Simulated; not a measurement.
## FeI2 monolayer: which magnetic order is lowest

Aim: find out whether FeI2 monolayer carries moments, and which collinear order costs least.

Main program and level: unnamed code; PBE with U = 4.5 eV on Fe d; plane-wave spin-polarised DFT, collinear, PAW, self-consistent single point; PAW set soft_1.

This is a report of a sequence of runs, with most program output left out.

**1. The starting structure**

The cell holds 3 atoms: 1 Fe and 2 I. Cell: a = 4.040 Å, b = 4.040 Å, c = 18.375 Å, α = 90.0°, β = 90.0°, γ = 120.0°. It derives from FeI2. one layer cut from the bulk crystal, unrelaxed, 15 A of vacuum. Vacuum lies along c.

**2. Start 1: ferro +**

The first start has every moment pointing the same way.

File input.yaml:

```yaml
crystal:
  lattice:
    - [4.04, 0.0, 0.0]
    - [-2.02, 3.498743, 0.0]
    - [0.0, 0.0, 18.375]
  atoms:
    - { symbol: Fe, position: [0.0, 0.0, 0.5], spin: 4.0 }
    - { symbol: I, position: [0.666667, 0.333333, 0.591837] }
    - { symbol: I, position: [0.333333, 0.666667, 0.408163] }
magnetization:
  spin_polarized: true
kpoints:
  mp_grid: { grid: [6, 6, 1] }
hamiltonian:
  xc: pbe
  hubbard:
    sites: [{ species: Fe, l: d, u_eff: 4.5 }]
    projectors: ortho-atomic
  pseudopotentials: { kind: paw, paw: { folder: soft_1 } }
scf:
  occupations: { method: fermi_dirac, width: 0.1 }
checkpoint:
  write: ground.run
  compress: false
  write_wavefunctions: false
  write_every: 100000
output:
  write_density: true
  write_potential: true
  elf: true
  volumetric_format: npy
```

Started as:

```
> dft run input.yaml --threads 4 --pin off --max-ram 8192MiB --backend cpu --events-out ev --progress --plain --runs-dir out
```

It took 64 s on 4 threads of Arm Neoverse V2, shared host; peak memory 1 GiB.

Site moment by atom:

```csv
atom,site moment (μB)
Fe1,3.66
I2,0.08
I3,0.08
```

The run ends ferromagnetic, with moments up to 3.66 μB.

Spin density in the ca plane at fractional y = 0.000, with atoms of Fe within 0.2 Å of it.

Ten even steps from '0' (0.0 e/Å³) to '9' (5.7 e/Å³), each cell a mean:
```
00000000000000000000046100000000000000000000
00000000000000000000000000000000000000000000
00000000000000000000000000000000000000000000
00000000000000000000000000000000000000000000
00000000000000000000000000000000000000000000
00000000000000000000000000000000000000000000
00000000000000000000000000000000000000000000
00000000000000000000012000000000000000000000
00000000000000000000169300000000000000000000
```
Columns run along c (18.4 Å), rows up along a (4.0 Å). Atoms in or near the plane, at fractional coordinates: Fe at (0.50, 0.00).

Valence density in the ca plane at fractional y = 0.000, with atoms of Fe within 0.2 Å of it. It is the smooth field of the valence electrons, not physical close to the nuclei.

Ten steps, logarithmic in the rise over the least value, from '0' (0 e/Å³) to '9' (24 e/Å³), each cell a mean:
```
00000000000000000001389610000000000000000000
00000000000000000001134210000000000000000000
00000000000000000111111111110000000000000000
00000000000000001111100011110000000000000000
00000000000000001121100011211000000000000000
00000000000000001111100011110000000000000000
00000000000000000011112111100000000000000000
00000000000000000001266410000000000000000000
00000000000000000001499720000000000000000000
```
Columns run along c (18.4 Å), rows up along a (4.0 Å). Atoms in or near the plane, at fractional coordinates: Fe at (0.50, 0.00).

ELF in the ca plane at fractional y = 0.000, with atoms of Fe within 0.2 Å of it. It is the smooth field of the valence electrons, not physical close to the nuclei.

Values, 5 rows by 16 columns, each cell a mean:
```
0.00 0.00 0.00 0.00 0.00 0.05 0.16 0.28 0.35 0.16 0.06 0.01 0.00 0.00 0.00 0.00
0.00 0.00 0.00 0.00 0.04 0.39 0.64 0.34 0.25 0.63 0.46 0.07 0.00 0.00 0.00 0.00
0.00 0.00 0.00 0.00 0.09 0.57 0.73 0.44 0.34 0.72 0.64 0.14 0.00 0.00 0.00 0.00
0.00 0.00 0.00 0.00 0.03 0.28 0.54 0.28 0.23 0.55 0.35 0.05 0.00 0.00 0.00 0.00
0.00 0.00 0.00 0.00 0.00 0.02 0.09 0.32 0.43 0.11 0.03 0.00 0.00 0.00 0.00 0.00
```
Columns run along c (18.4 Å), rows up along a (4.0 Å). Atoms in or near the plane, at fractional coordinates: Fe at (0.50, 0.00).

**3. Start 2: antiferro q=(0,1/2,0) +−**

Wavevectors q are in fractions of the reciprocal vectors of the first cell as typed.

Now an order with opposed moments, at the same cutoff and smearing.

To compare like with like, the orbital state of the lowest run so far is carried over.

The cell is doubled to 6 atoms to hold this order.

File input.yaml:

```yaml
crystal:
  lattice:
    - [4.04, 0.0, 0.0]
    - [-4.04, 6.997486, 0.0]
    - [0.0, 0.0, 18.375]
  atoms:
    - { symbol: Fe, position: [0.0, 0.0, 0.5], spin: 4.0 }
    - { symbol: Fe, position: [0.0, 0.5, 0.5], spin: -4.0 }
    - { symbol: I, position: [0.666667, 0.1666665, 0.591837] }
    - { symbol: I, position: [0.666667, 0.6666665, 0.591837] }
    - { symbol: I, position: [0.333333, 0.3333335, 0.408163] }
    - { symbol: I, position: [0.333333, 0.8333335, 0.408163] }
magnetization:
  spin_polarized: true
kpoints:
  mp_grid: { grid: [6, 3, 1] }
hamiltonian:
  xc: pbe
  hubbard:
    occupation_matrices:
      a0_more:
        matrix:
          - [0.998, 0.0, 0.0, 0.0, 0.0]
          - [0.0, 0.9979, 0.0, -0.0001, 0.0]
          - [0.0, 0.0, 0.9979, -0.0002, -0.0001]
          - [0.0, -0.0001, -0.0002, 0.9975, -0.0002]
          - [0.0, 0.0, -0.0001, -0.0002, 0.9978]
      a0_less:
        matrix:
          - [0.0211, -0.0065, 0.0038, -0.002, 0.0034]
          - [-0.0065, 0.1851, 0.1314, 0.1817, 0.0612]
          - [0.0038, 0.1314, 0.3368, 0.2709, 0.1817]
          - [-0.002, 0.1817, 0.2709, 0.5688, 0.3041]
          - [0.0034, 0.0612, 0.1817, 0.3041, 0.2176]
    sites:
      - { site: 0, l: d, u_eff: 4.5, starting_ns: [{ spin: up, occupation_matrix: a0_more }, { spin: down, occupation_matrix: a0_less }] }
      - { site: 1, l: d, u_eff: 4.5, starting_ns: [{ spin: up, occupation_matrix: a0_less }, { spin: down, occupation_matrix: a0_more }] }
    projectors: ortho-atomic
  pseudopotentials: { kind: paw, paw: { folder: soft_1 } }
scf:
  occupations: { method: fermi_dirac, width: 0.1 }
  lower_state_search: "off"
checkpoint:
  write: ground.run
  compress: false
  write_wavefunctions: false
  write_every: 100000
```

Elapsed: 31 s, on 4 threads; peak memory 1.6 GiB.

Site moment by atom:

```csv
atom,site moment (μB)
Fe1,3.66
Fe2,-3.66
I3,0.02
I4,-0.02
I5,-0.02
I6,0.02
```

The run ends antiferromagnetic, with moments up to 3.66 μB, 0.216 meV an atom below the first run in free energy.

**4. Order 3, typed as ferro +**

The density is converged from the given moments; the state reached depends on that start.

The same order again, its shells started from the orbital state of the lowest run.

File input.yaml:

```yaml
crystal:
  lattice:
    - [4.04, 0.0, 0.0]
    - [-2.02, 3.498743, 0.0]
    - [0.0, 0.0, 18.375]
  atoms:
    - { symbol: Fe, position: [0.0, 0.0, 0.5], spin: 4.0 }
    - { symbol: I, position: [0.666667, 0.333333, 0.591837] }
    - { symbol: I, position: [0.333333, 0.666667, 0.408163] }
magnetization:
  spin_polarized: true
kpoints:
  mp_grid: { grid: [6, 6, 1] }
hamiltonian:
  xc: pbe
  hubbard:
    occupation_matrices:
      a0_more:
        matrix:
          - [0.998, 0.0, 0.0, 0.0, 0.0]
          - [0.0, 0.9979, 0.0, -0.0002, 0.0]
          - [0.0, 0.0, 0.9979, -0.0002, -0.0001]
          - [0.0, -0.0002, -0.0002, 0.9975, -0.0002]
          - [0.0, 0.0, -0.0001, -0.0002, 0.9978]
      a0_less:
        matrix:
          - [0.0246, -0.0187, -0.0178, -0.0355, -0.0143]
          - [-0.0187, 0.1729, 0.1208, 0.172, 0.0485]
          - [-0.0178, 0.1208, 0.3454, 0.2834, 0.173]
          - [-0.0355, 0.172, 0.2834, 0.5916, 0.2905]
          - [-0.0143, 0.0485, 0.173, 0.2905, 0.1959]
    sites:
      - { site: 0, l: d, u_eff: 4.5, starting_ns: [{ spin: up, occupation_matrix: a0_more }, { spin: down, occupation_matrix: a0_less }] }
    projectors: ortho-atomic
  pseudopotentials: { kind: paw, paw: { folder: soft_1 } }
scf:
  occupations: { method: fermi_dirac, width: 0.1 }
  lower_state_search: "off"
checkpoint:
  write: ground.run
  compress: false
  write_wavefunctions: false
  write_every: 100000
```

Wall time 6.7 s (4 threads); peak memory 0.67 GiB; 26 s of CPU time.

Site moment by atom:

```csv
atom,site moment (μB)
Fe1,3.66
I2,0.08
I3,0.08
```

The run ends ferromagnetic, with moments up to 3.66 μB.

It ends on the same state as the earlier run of this order.

**5. The states side by side**

Lowest of the starts tried; no proof of the ground state. Ranking, by row:

```csv
typed order,final state,order kept,energy over the lowest (meV an atom),energy (meV a magnetic atom),largest moment (μB),net moment (μB a cell),atoms
"antiferro q=(0,1/2,0) +-",antiferromagnetic,yes,0,0,3.656,0,6
ferro +,ferromagnetic,yes,0.216,0.649,3.662,4,3
```

**6. Summary of results**

- lowest state found: antiferromagnetic (typed antiferro q=(0,1/2,0) +−)
- largest site moment in that state: 3.66 μB
- net moment a cell in that state: 0 μB
- next state: ferromagnetic, 0.649 meV a magnetic atom higher

Of the runs that finished, the antiferromagnetic state from the start «antiferro q=(0,1/2,0) +−» lies lowest, with moments up to 3.66 μB, 0.65 meV a magnetic atom below the next, a ferromagnetic state. The two lowest states lie so close that the mesh, the functional or spin–orbit coupling could swap them. The moments on Fe change by no more than 1 % between the orders, so they keep their size. A coupling run on the lowest state with moments reads a negative rotation (-4.5 meV a cell at q = (0.17, 0.33, 0.00) of its cell, a point of a coarse mesh), so another order, collinear or not, may lie lower; for orders in the ranking the self-consistent energies outweigh this reading.

**Limits.** Only 2 distinct collinear end states were compared; further patterns, canted and longer-period orders are not in the ranking. The program's own search for lower states was off in the run that this rests on.

[Logs and program files are shortened in this print: banners, set-up blocks, solver, clock and traceback lines can be left out without a mark of their own.]

[Logs are printed without paths, hosts, clocks, repeated set-up lines and the standing remarks that a program may print on its own settings, such as how far it seeks lower states.]

[Hosts, paths, dates, database ids (printed as entryN), source tags and the programs' standing remarks are cut or masked in the printed files.]

[Where a cell is said to come from a database of computed structures, the database is the Materials Project.]
